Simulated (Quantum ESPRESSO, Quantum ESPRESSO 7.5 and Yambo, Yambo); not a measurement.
# HfTe2 (2H monolayer): G0W0 with Yambo, start to end

Aim: the G0W0 gap of HfTe2 (2H monolayer) on PBE, step by step.

Calculated with Quantum ESPRESSO 7.5 and Yambo 5.3.0; PBE and many-body steps on it, plane waves.

### 1. The starting structure

The cell holds 3 atoms: 1 Hf and 2 Te. Its edges and angles: a = 3.925 Å, b = 3.925 Å, c = 17.000 Å, α = 90.0°, β = 90.0°, γ = 120.0°. Vacuum lies along c.

As a file:

```cif
data_structure
_symmetry_space_group_name_H-M 'P 1'
_symmetry_Int_Tables_number 1
_cell_length_a 3.9248
_cell_length_b 3.9248
_cell_length_c 17.0000
_cell_angle_alpha 90.000
_cell_angle_beta 90.000
_cell_angle_gamma 120.000
_cell_volume 226.78
loop_
_atom_site_label
_atom_site_type_symbol
_atom_site_fract_x
_atom_site_fract_y
_atom_site_fract_z
_atom_site_occupancy
Hf1 Hf 0.33333 0.66667 0.50000 1
Te2 Te 0.66667 0.33333 0.60860 1
Te3 Te 0.66667 0.33333 0.39140 1
```

The structure was relaxed with PBE. The runs that relaxed it are not among those shown. Spin-orbit coupling is left out unless a step names it.

### 2. Ground state

This step: Quantum ESPRESSO 7.5; DFT, PBE, plane waves, norm-conserving pseudopotentials.

The ground-state density comes first.

pw.in reads:

```
&control
  calculation = 'scf'
  prefix = 'x'
  outdir = 'o'
  pseudo_dir = 'pseudo'
/
&system
  ibrav = 0
  nat = 3
  ntyp = 2
  ecutwfc = 88.0
  nbnd = 35
  force_symmorphic = .true.
/
&electrons
  conv_thr = 1e-10
  electron_maxstep = 80
  mixing_beta = 0.5
/
ATOMIC_SPECIES
  Hf 178.49 Hf.upf
  Te 127.6 Te.upf
CELL_PARAMETERS angstrom
  3.9247833310 0.0000000002 0.0000000000
  -1.9623916657 3.3989620689 0.0000000000
  0.0000000000 0.0000000000 17.0000000000
ATOMIC_POSITIONS crystal
  Hf 0.3333333333 0.6666666667 0.5000000000
  Te 0.6666666667 0.3333333333 0.6085994027
  Te 0.6666666667 0.3333333333 0.3914005973
K_POINTS automatic
  9 9 1 0 0 0
```

On the command line:

```
$ OMP_NUM_THREADS=1 mpirun -n 4 pw.x -nk 4 -in pw.in > pw.out
```

The program printed:

```text
Program PWSCF v.7.5 starts

     This program is part of the open-source Quantum ESPRESSO suite
     for quantum simulation of materials; please cite
         "P. Giannozzi et al., J. Phys.:Condens. Matter 21 395502 (2009);
         "P. Giannozzi et al., J. Phys.:Condens. Matter 29 465901 (2017);
         "P. Giannozzi et al., J. Chem. Phys. 152 154105 (2020);
     in publications or presentations arising from this work. More details at
     Message from routine setup:
     using ibrav=0 with symmetry is DISCOURAGED, use correct ibrav instead

     G-vector sticks info

     bravais-lattice index     =            0
     lattice parameter (alat)  =       7.4168  a.u.
     unit-cell volume          =    1530.4091 (a.u.)^3
     number of atoms/cell      =            3
     number of atomic types    =            2
     number of electrons       =        60.00
     number of Kohn-Sham states=           35
     kinetic-energy cutoff     =      88.0000  Ry
     charge density cutoff     =     352.0000  Ry
     scf convergence threshold =      1.0E-10
     mixing beta               =       0.5000
     number of iterations used =            8  plain     mixing
     Exchange-correlation= PBE
                           (   1   4   3   4   0   0   0)

     celldm(1)=   7.416766  celldm(2)=   0.000000  celldm(3)=   0.000000
     celldm(4)=   0.000000  celldm(5)=   0.000000  celldm(6)=   0.000000

     crystal axes: (cart. coord. in units of alat)
               a(1) = (   1.000000   0.000000   0.000000 )
               a(2) = (  -0.500000   0.866025   0.000000 )
               a(3) = (   0.000000   0.000000   4.331449 )

     reciprocal axes: (cart. coord. in units 2 pi/alat)
               b(1) = (  1.000000  0.577350 -0.000000 )
               b(2) = ( -0.000000  1.154701  0.000000 )
               b(3) = (  0.000000 -0.000000  0.230870 )
     Pseudo is Norm-conserving + core correction, Zval = 12.0
     Generated using ONCVPSP code by D. R. Hamann
     Using radial grid of 1656 points,  8 beta functions with:
     Pseudo is Norm-conserving + core correction, Zval = 24.0
     Generated using ONCVPSP code by D. R. Hamann
     Using radial grid of 1294 points,  8 beta functions with:
     Hf               12.00   178.49000     Hf( 1.00)
     Te               24.00   127.60000     Te( 1.00)

     12 Sym. Ops. (no inversion) found

   Cartesian axes

     site n.     atom                  positions (alat units)
         1        Hf     tau(   1) = (  -0.0000000   0.5773503   2.1657246  )
         2        Te     tau(   2) = (   0.5000000   0.2886751   2.6361175  )
         3        Te     tau(   3) = (   0.5000000   0.2886751   1.6953318  )

     number of k points=    12
                       cart. coord. in units 2pi/alat
        k(    1) = (   0.0000000   0.0000000   0.0000000), wk =   0.0246914
        k(    2) = (  -0.0000000   0.1283001   0.0000000), wk =   0.1481481
        k(    3) = (  -0.0000000   0.2566001   0.0000000), wk =   0.1481481
        k(    4) = (  -0.0000000   0.3849002   0.0000000), wk =   0.1481481
        k(    5) = (  -0.0000000   0.5132002   0.0000000), wk =   0.1481481
        k(    6) = (   0.1111111   0.1924501   0.0000000), wk =   0.1481481
        k(    7) = (   0.1111111   0.3207501   0.0000000), wk =   0.2962963
        k(    8) = (   0.1111111   0.4490502   0.0000000), wk =   0.2962963
        k(    9) = (   0.1111111   0.5773503   0.0000000), wk =   0.1481481
        k(   10) = (   0.2222222   0.3849002   0.0000000), wk =   0.1481481
        k(   11) = (   0.2222222   0.5132002   0.0000000), wk =   0.2962963
        k(   12) = (   0.3333333   0.5773503   0.0000000), wk =   0.0493827

     Dense  grid:   170723 G-vectors     FFT dimensions: (  45,  45, 192)

     Initial potential from superposition of free atoms

     starting charge      59.9977, renormalised to      60.0000
     Starting wfcs are   36 randomized atomic wfcs

     per-process dynamical memory:   149.2 Mb

     Self-consistent Calculation

     iteration #  1     ecut=    88.00 Ry     beta= 0.50

     Threshold (ethr) on eigenvalues was too large:
     Diagonalizing with lowered threshold

     total energy              =   -1234.94832856 Ry
     estimated scf accuracy    <       0.09784634 Ry

     iteration #  2     ecut=    88.00 Ry     beta= 0.50

     total energy              =   -1234.94882785 Ry
     estimated scf accuracy    <       0.08382926 Ry

     iteration #  3     ecut=    88.00 Ry     beta= 0.50

     total energy              =   -1234.96646589 Ry
     estimated scf accuracy    <       0.03050167 Ry

     iteration #  4     ecut=    88.00 Ry     beta= 0.50

     total energy              =   -1234.97006670 Ry
     estimated scf accuracy    <       0.00089079 Ry

     iteration #  5     ecut=    88.00 Ry     beta= 0.50

     total energy              =   -1234.97016137 Ry
     estimated scf accuracy    <       0.00016016 Ry

     iteration #  6     ecut=    88.00 Ry     beta= 0.50

     total energy              =   -1234.97017997 Ry
     estimated scf accuracy    <       0.00000752 Ry

     iteration #  7     ecut=    88.00 Ry     beta= 0.50

     total energy              =   -1234.97018233 Ry
     estimated scf accuracy    <       0.00000220 Ry

     iteration #  8     ecut=    88.00 Ry     beta= 0.50

     total energy              =   -1234.97018277 Ry
     estimated scf accuracy    <       0.00000005 Ry

     iteration #  9     ecut=    88.00 Ry     beta= 0.50

     total energy              =   -1234.97018275 Ry
     estimated scf accuracy    <       0.00000015 Ry

     iteration # 10     ecut=    88.00 Ry     beta= 0.50

     total energy              =   -1234.97018277 Ry
     estimated scf accuracy    <          6.0E-10 Ry

     iteration # 11     ecut=    88.00 Ry     beta= 0.50

     total energy              =   -1234.97018277 Ry
     estimated scf accuracy    <          2.7E-10 Ry

     iteration # 12     ecut=    88.00 Ry     beta= 0.50

     End of self-consistent calculation

          k = 0.0000 0.0000 0.0000 ( 21239 PWs)   bands (ev):

  -157.4926-157.4926-107.5308-107.5308-107.5308-107.5308-107.4912-107.4912
   -61.4868 -34.8111 -34.8111 -34.8092 -34.8092 -34.7789 -34.7789 -34.7757
   -34.7757 -34.7675 -34.7606 -30.0702 -30.0702 -29.9942 -10.4375  -9.4359
    -3.1184   0.0114   0.0114   0.1960   0.8956   0.8956   2.4165   4.2381
     4.2381   4.4062   4.4062

          k =-0.0000 0.1283 0.0000 ( 21253 PWs)   bands (ev):

  -157.4926-157.4926-107.5308-107.5308-107.5308-107.5308-107.4912-107.4912
   -61.4866 -34.8109 -34.8104 -34.8096 -34.8088 -34.7792 -34.7791 -34.7762
   -34.7759 -34.7670 -34.7602 -30.0790 -30.0721 -29.9917 -10.3194  -9.3713
    -2.9700  -0.5056  -0.0025   0.0822   0.6684   0.7172   2.2970   4.0688
     4.0740   4.2627   4.5032

          k =-0.0000 0.2566 0.0000 ( 21299 PWs)   bands (ev):

  -157.4926-157.4926-107.5308-107.5308-107.5308-107.5308-107.4912-107.4912
   -61.4860 -34.8105 -34.8103 -34.8091 -34.8075 -34.7796 -34.7793 -34.7773
   -34.7759 -34.7665 -34.7596 -30.1013 -30.0770 -29.9855  -9.9956  -9.1958
    -2.5793  -1.5399  -0.6889   0.2091   0.2496   0.4550   1.8572   3.9179
     4.0341   4.1965   5.0249

          k =-0.0000 0.3849 0.0000 ( 21333 PWs)   bands (ev):

     [... further k-points ...]

     highest occupied, lowest unoccupied level (ev):     0.8956    1.2942

!    total energy              =   -1234.97018277 Ry
     estimated scf accuracy    <          1.0E-11 Ry

     The total energy is the sum of the following terms:
     one-electron contribution =   -3021.44400773 Ry
     hartree contribution      =    1469.19288406 Ry
     xc contribution           =    -173.13397003 Ry
     ewald contribution        =     490.41491094 Ry

     convergence has been achieved in  12 iterations

     XML data file, charge density, pseudopotentials, collected wavefunctions

=------------------------------------------------------------------------------=
   JOB DONE.
=------------------------------------------------------------------------------=
```

Run time: 59 s. Hardware: 4 MPI ranks of Arm Neoverse V1, shared host; peak memory 0.99 GiB; 4 min of CPU time.

Numbers from this step:

```
total energy               : -16802.6253 eV
gap                        : 0.3986 eV
k of the valence top       : 0, 0, 0
k of the conduction bottom : 0, 0.4444, 0
least direct gap           : 0.8099 eV
```

The gap is indirect, with the least direct gap 0.41 eV higher.

### 3. Bands along the symmetry lines

The cheap functional maps the bands first; the places of the edges decide which points the dearer methods must see.

pw.in reads:

```
&control
  calculation = 'bands'
  prefix = 'x'
  outdir = 'o'
  pseudo_dir = 'pseudo'
/
&system
  ibrav = 0
  nat = 3
  ntyp = 2
  ecutwfc = 88.0
  nbnd = 36
  force_symmorphic = .true.
/
&electrons
  conv_thr = 1e-9
  electron_maxstep = 80
  diago_full_acc = .true.
  diago_thr_init = 5e-6
/
ATOMIC_SPECIES
  Hf 178.49 Hf.upf
  Te 127.6 Te.upf
CELL_PARAMETERS angstrom
  3.9247833310 0.0000000002 0.0000000000
  -1.9623916657 3.3989620689 0.0000000000
  0.0000000000 0.0000000000 17.0000000000
ATOMIC_POSITIONS crystal
  Hf 0.3333333333 0.6666666667 0.5000000000
  Te 0.6666666667 0.3333333333 0.6085994027
  Te 0.6666666667 0.3333333333 0.3914005973
K_POINTS crystal
  25
  0.00000000 0.00000000 0.00000000 1
  0.06250000 0.00000000 0.00000000 1
  0.12500000 0.00000000 0.00000000 1
  0.18750000 0.00000000 0.00000000 1
  0.25000000 0.00000000 0.00000000 1
  0.31250000 0.00000000 0.00000000 1
  0.37500000 0.00000000 0.00000000 1
  0.43750000 0.00000000 0.00000000 1
  0.50000000 0.00000000 0.00000000 1
  0.47916667 0.04166667 0.00000000 1
  0.45833333 0.08333333 0.00000000 1
  0.43750000 0.12500000 0.00000000 1
  0.41666666 0.16666666 0.00000000 1
  0.39583333 0.20833333 0.00000000 1
  0.37500000 0.25000000 0.00000000 1
  0.35416666 0.29166666 0.00000000 1
  0.33333333 0.33333333 0.00000000 1
  0.29166666 0.29166666 0.00000000 1
  0.25000000 0.25000000 0.00000000 1
  0.20833333 0.20833333 0.00000000 1
  0.16666666 0.16666666 0.00000000 1
  0.12500000 0.12500000 0.00000000 1
  0.08333333 0.08333333 0.00000000 1
  0.04166667 0.04166667 0.00000000 1
  0.00000000 0.00000000 0.00000000 1
```

The program printed:

```text
[banner, memory and clock lines left out]
Program PWSCF v.7.5 starts

     Atomic positions and unit cell read from directory:
     o/x.save/

     Message from routine setup:
     using ibrav=0 with symmetry is DISCOURAGED, use correct ibrav instead

     G-vector sticks info

     bravais-lattice index     =            0
     lattice parameter (alat)  =       7.4168  a.u.
     unit-cell volume          =    1530.4091 (a.u.)^3
     number of atoms/cell      =            3
     number of atomic types    =            2
     number of electrons       =        60.00
     number of Kohn-Sham states=           36
     kinetic-energy cutoff     =      88.0000  Ry
     charge density cutoff     =     352.0000  Ry
     Exchange-correlation= PBE
                           (   1   4   3   4   0   0   0)

     celldm(1)=   7.416766  celldm(2)=   0.000000  celldm(3)=   0.000000
     celldm(4)=   0.000000  celldm(5)=   0.000000  celldm(6)=   0.000000

     crystal axes: (cart. coord. in units of alat)
               a(1) = (   1.000000   0.000000   0.000000 )
               a(2) = (  -0.500000   0.866025   0.000000 )
               a(3) = (   0.000000   0.000000   4.331449 )

     reciprocal axes: (cart. coord. in units 2 pi/alat)
               b(1) = (  1.000000  0.577350 -0.000000 )
               b(2) = ( -0.000000  1.154701  0.000000 )
               b(3) = (  0.000000 -0.000000  0.230870 )
     Pseudo is Norm-conserving + core correction, Zval = 12.0
     Generated using ONCVPSP code by D. R. Hamann
     Using radial grid of 1656 points,  8 beta functions with:
     Pseudo is Norm-conserving + core correction, Zval = 24.0
     Generated using ONCVPSP code by D. R. Hamann
     Using radial grid of 1294 points,  8 beta functions with:
     Hf               12.00   178.49000     Hf( 1.00)
     Te               24.00   127.60000     Te( 1.00)

     12 Sym. Ops. (no inversion) found

   Cartesian axes

     site n.     atom                  positions (alat units)
         1        Hf     tau(   1) = (  -0.0000000   0.5773503   2.1657246  )
         2        Te     tau(   2) = (   0.5000000   0.2886751   2.6361175  )
         3        Te     tau(   3) = (   0.5000000   0.2886751   1.6953318  )

     number of k points=    25
                       cart. coord. in units 2pi/alat
        k(    1) = (   0.0000000   0.0000000   0.0000000), wk =   0.0800000
        k(    2) = (   0.0625000   0.0360844   0.0000000), wk =   0.0800000
        k(    3) = (   0.1250000   0.0721688   0.0000000), wk =   0.0800000
[...]
[... 13 further rows ...]
        k(   24) = (   0.0416667   0.0721688   0.0000000), wk =   0.0800000
        k(   25) = (   0.0000000   0.0000000   0.0000000), wk =   0.0800000

     Dense  grid:   170723 G-vectors     FFT dimensions: (  45,  45, 192)

     The potential is recalculated from file :
     o/x.save/charge-density

     Starting wfcs are   36 randomized atomic wfcs

     Band Structure Calculation

     End of band structure calculation

          k = 0.0000 0.0000 0.0000 ( 21239 PWs)   bands (ev):

  -157.4926-157.4926-107.5308-107.5308-107.5308-107.5308-107.4913-107.4912
   -61.4868 -34.8111 -34.8111 -34.8092 -34.8092 -34.7789 -34.7789 -34.7757
   -34.7757 -34.7675 -34.7606 -30.0702 -30.0702 -29.9942 -10.4375  -9.4359
    -3.1185   0.0114   0.0114   0.1960   0.8957   0.8957   2.4165   4.2381
     4.2381   4.4062   4.4062   4.8057

          k = 0.0625 0.0361 0.0000 ( 21261 PWs)   bands (ev):

  -157.4926-157.4926-107.5308-107.5308-107.5308-107.5308-107.4913-107.4912
[...]
4.2428   4.3292   4.3556   5.0746

          k = 0.1250 0.0722 0.0000 ( 21265 PWs)   bands (ev):

  -157.4926-157.4926-107.5308-107.5308-107.5308-107.5308-107.4913-107.4912
[...]
4.0624   4.2317   4.5636   5.5572

[...]
k = 0.0417 0.0722 0.0000 ( 21245 PWs)   bands (ev):

  -157.4926-157.4926-107.5308-107.5308-107.5308-107.5308-107.4913-107.4912
[...]
4.2084   4.3371   4.3606   5.1455

          k = 0.0000 0.0000 0.0000 ( 21239 PWs)   bands (ev):

  -157.4926-157.4926-107.5308-107.5308-107.5308-107.5308-107.4913-107.4912
[...]
-34.7757 -34.7675 -34.7606 -30.0702 -30.0702 -29.9942 -10.4375  -9.4359
    -3.1185   0.0114   0.0114   0.1960   0.8957   0.8957   2.4165   4.2381
     4.2381   4.4062   4.4062   4.8057

     XML data file, pseudopotentials, collected wavefunctions
```

Wall time 24 s (4 MPI ranks); peak memory 0.77 GiB.

This step gave:

* gap: 0.3975 eV
* k of the valence top: 0, 0, 0
* k of the conduction bottom: 0.4375, 0, 0
* least direct gap: 0.8106 eV

The gap is 0.397 eV, −0.001 eV from the run before at this level.

Electronic bands along the path, in eV, zero at the top of the highest filled band:

```
  point  band 27  band 28  band 29  band 30  band 31  band 32  band 33  band 34
      Γ    -0.88    -0.70     0.00     0.00     1.52     3.34     3.34     3.51
halfway    -1.81    -0.80    -0.60    -0.48     0.83     3.05     3.10     3.40
      M    -2.45    -1.35    -0.57    -0.40     0.41     3.21     3.28     3.84
halfway    -2.39    -1.68    -1.65    -0.59     0.96     2.88     3.60     4.06
      K    -2.77    -2.28    -1.93    -0.65     1.41     2.31     3.80     4.05
halfway    -1.96    -1.35    -0.96    -0.30     0.88     2.75     3.28     3.33
      Γ    -0.88    -0.70     0.00     0.00     1.52     3.34     3.34     3.51
```

[end of part 1 of 3]

[Paths, hosts, dates, memory and timing lines, banners, echoed tables and standing remarks are left out of the program output.]

[Logs are printed without paths, hosts, clocks, repeated set-up lines and the standing remarks that a program may print on its own settings, such as how far it seeks lower states.]

[Runs of the session that timed out or met a known fault of the program may be left out.]

[Hosts, paths, dates, database ids (printed as entryN), source tags and the programs' standing remarks are cut or masked in the printed files.]
